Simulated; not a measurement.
# Simulated STM of Co(0001)-(2x2)-H, hcp site, part 4 of 4

Wanted: filled- and empty-state images of Co(0001)-(2x2)-H, hcp site.

Plane-wave DFT, PBE, built-in PAW (the session's first sound run).

So far, work function, upper face (eV): step 2 (relaxing the slab) 4.92; step 3 (images and spectra) 4.91.

### 5. A changed input: basis.xc_grid = 4 (continued)

Level of this step: plane-wave DFT, PBE, built-in PAW; Tersoff-Hamann images.

Tip height over the top atom over a1 and a2. Constant current at the density 5.925e-05 e/Å^3, sample bias -0.5 V, tip polarisation 0.4 along the up spin.

Ten even steps from '_' (2.473 Å) to '@' (2.535 Å):
```
__________....::--==++++++++==--::....________
________....::--==++++******++++==--::....____
________....::--==++****####****++==--::....__
__________..::--==++**##%%%%%%##**++==--::..__
__________..::--==++####%%%%%%%%####++==--::..
..__________..--==++##%%%%@@@@@@%%%%##++==--..
::..________..::==++**##%%@@@@@@@@%%##**++==::
--::..______..::--++**##%%@@@@@@@@@@%%##**++--
==--::......::::--==++**%%%%@@@@@@@@%%%%**++==
++==------::------==++**##%%%%@@@@@@%%%%##**++
++==================++++**##%%%%%%%%%%%%##**++
++++++++++++++++++++++++++****####%%####****++
++++++++**######****++++++++++****####****++++
====++++**##%%%%####**++======++++++++++++++==
----==++**##%%%%%%##**++==------============--
::::----++**##%%%%%%##++==--::::::----------::
......::--++**##%%%%##++==--::......::::::::..
..____..::--++**######++==::..______..........
________..::--++******++==--..__________....__
__________..::--++++++++==--..________________
____________..--==++++++==--::..______________
____________..::--==++++====--::..____________
__________....::--==++++++++==--::..__________
```
Columns: a1 from 0 to 0.978; rows upwards: a2 from 0 to 0.978.

Tip height over the top atom over a1 and a2. Constant current at the density 7.720e-05 e/Å^3, sample bias +0.5 V.

Ten even steps from '0' (2.458 Å) to '9' (2.530 Å):
```
00000124578998754210000
00000123568999865321000
00000123567899876532100
00000123467899987643210
10000123467899998764321
21001123567899999876532
32111234567899999987654
54322334567899999998765
65544445678899999999887
87665556778999999999998
98877677788999999999999
99888888889999888888899
88999999999988877777788
78899999999887766666667
66788999999877655544555
45567899999876544333334
23456789999875433222222
11234678999865432111111
00123467899875421100000
00012356899876421000000
00001245789886531000000
00000135688987542100000
00000124678998653210000
```
Columns: a1 from 0 to 0.978; rows upwards: a2 from 0 to 0.978.

Tip height over the top atom over a1 and a2. Constant current at the density 6.556e-05 e/Å^3, sample bias +0.5 V, tip polarisation 0.4 along the up spin.

Values in Å, 12 rows by 16 columns, each cell a mean:
```
2.45 2.45 2.45 2.46 2.47 2.49 2.50 2.52 2.52 2.51 2.50 2.48 2.47 2.46 2.45 2.45
2.45 2.45 2.45 2.46 2.47 2.48 2.49 2.51 2.51 2.51 2.51 2.50 2.48 2.47 2.46 2.45
2.46 2.46 2.46 2.46 2.47 2.48 2.49 2.50 2.51 2.51 2.51 2.51 2.50 2.49 2.47 2.47
2.48 2.48 2.47 2.47 2.48 2.49 2.50 2.50 2.51 2.51 2.52 2.51 2.51 2.50 2.49 2.49
2.51 2.50 2.50 2.50 2.50 2.50 2.51 2.51 2.51 2.51 2.51 2.51 2.51 2.51 2.51 2.51
2.52 2.52 2.53 2.53 2.53 2.53 2.53 2.52 2.52 2.52 2.51 2.51 2.51 2.51 2.52 2.52
2.52 2.53 2.54 2.55 2.55 2.55 2.54 2.54 2.53 2.51 2.51 2.50 2.50 2.50 2.51 2.51
2.50 2.52 2.53 2.55 2.56 2.56 2.56 2.55 2.53 2.51 2.50 2.49 2.48 2.48 2.49 2.49
2.48 2.49 2.51 2.53 2.55 2.56 2.56 2.55 2.53 2.51 2.49 2.48 2.47 2.47 2.47 2.47
2.46 2.47 2.48 2.50 2.52 2.54 2.55 2.55 2.53 2.51 2.49 2.47 2.46 2.46 2.46 2.46
2.45 2.45 2.46 2.48 2.50 2.52 2.53 2.54 2.53 2.51 2.49 2.47 2.46 2.45 2.45 2.45
2.45 2.45 2.45 2.46 2.48 2.50 2.51 2.52 2.52 2.51 2.50 2.48 2.46 2.45 2.45 2.45
```
Columns: a1 from 0 to 0.978; rows upwards: a2 from 0 to 0.978.

```
                                                     quantity  this run  earlier run  difference
                               work function, upper face (eV)     4.909        4.909     -5.3e-5
                               work function, lower face (eV)     4.994        4.994     -8.6e-5
                                dipole along the normal (e·Å)   0.01026      0.01026     -4.1e-6
                                            total moment (μB)     27.10        27.10     -5.0e-6
                               decay constant at -0.5 V (Å⁻¹)     1.209        1.210     -0.0015
               corrugation at -0.5 V, setpoint from 2.5 Å (Å)   0.07092      0.07097     -4.6e-5
corrugation at -0.5 V, setpoint from 2.5 Å, polarised tip (Å)   0.06245      0.06249     -3.3e-5
                               decay constant at +0.5 V (Å⁻¹)     1.199        1.201     -0.0015
               corrugation at +0.5 V, setpoint from 2.5 Å (Å)   0.07281      0.07259      2.2e-4
```

Nothing in the table moves by 0.01 in its unit (for the dipole 0.5 % and 5e-5 e·Å).

### 6. What came out

* work function: 4.91 eV
* filled states, sample bias -0.1 V, setpoint the mean density at 2.5 Å: corrugation 0.15 Å, highest over H
* filled states, sample bias -0.1 V, setpoint the mean density at 4 Å: corrugation 0.054 Å, highest over H
* filled states, sample bias -0.5 V, setpoint the mean density at 2.5 Å: corrugation 0.071 Å, highest 1.4 Å off the nearest upper atom (Co)
* filled states, sample bias -0.5 V, setpoint the mean density at 4 Å: corrugation 0.041 Å, highest 1.4 Å off the nearest upper atom (Co)
* filled states, sample bias -1 V, setpoint the mean density at 2.5 Å: corrugation 0.078 Å, highest 1.4 Å off the nearest upper atom (Co)
* filled states, sample bias -1 V, setpoint the mean density at 4 Å: corrugation 0.044 Å, highest 1.4 Å off the nearest upper atom (Co)
* empty states, sample bias +0.1 V, setpoint the mean density at 2.5 Å: corrugation 0.19 Å, highest over H
* empty states, sample bias +0.1 V, setpoint the mean density at 4 Å: corrugation 0.094 Å, highest over H
* empty states, sample bias +0.5 V, setpoint the mean density at 2.5 Å: corrugation 0.073 Å, highest over H
* empty states, sample bias +0.5 V, setpoint the mean density at 4 Å: corrugation 0.054 Å, highest 1.4 Å off the nearest upper atom (Co)
* empty states, sample bias +1 V, setpoint the mean density at 2.5 Å: corrugation 0.065 Å, highest 1.4 Å off the nearest upper atom (Co)
* empty states, sample bias +1 V, setpoint the mean density at 4 Å: corrugation 0.054 Å, highest 1.4 Å off the nearest upper atom (Co)

What this shows: The bright spots lie over H or, by bias and height, over a site between the upper atoms in the filled states and over H or, by bias and height, over a site between the upper atoms in the empty states, with corrugations from 0.041 to 0.19 Å. Between 3 and 5 Å the density falls as exp(−2κz) with κ from 1.14 to 1.23 Å⁻¹, so the current drops by a factor of 9.8 to 12 per ångström. A spin-polarised tip changes the corrugation; over all biases run the largest change is from 0.073 to 0.12 Å. Windows of 0.1 eV or less hold few states of the mesh, so their images are sensitive to sampling. The Tersoff-Hamann model takes an s-wave tip and leaves out forces between tip and sample. Images nearer than 3 Å are at the edge of what it can describe. The in-plane cell was held at the value typed in, not relaxed. The magnetic order is the one reached from the typed start; other orders were not compared.

Wall times in the study that this comes from, which may hold more runs than are used here (PBE, spin-polarised, Co16H, 17 atoms), all on 4 threads of Arm Neoverse V1, shared host:

| run | k-mesh | cutoff | wall time |
| --- | --- | --- | --- |
| relaxation of atoms | 7×7×1 | 420 eV | 5.7 min |
| SCF and DOS | 18×18×1 | 600 eV | 27 min |
| SCF (altered settings) | 4×4×1 | 600 eV | 90 s |
| SCF (altered settings) | 18×18×1 | 600 eV | 16 min |

[Logs are printed without paths, hosts, clocks, repeated set-up lines and the standing remarks that a program may print on its own settings, such as how far it seeks lower states.]

[Hosts, paths, dates, database ids (printed as entryN), source tags and the programs' standing remarks are cut or masked in the printed files.]
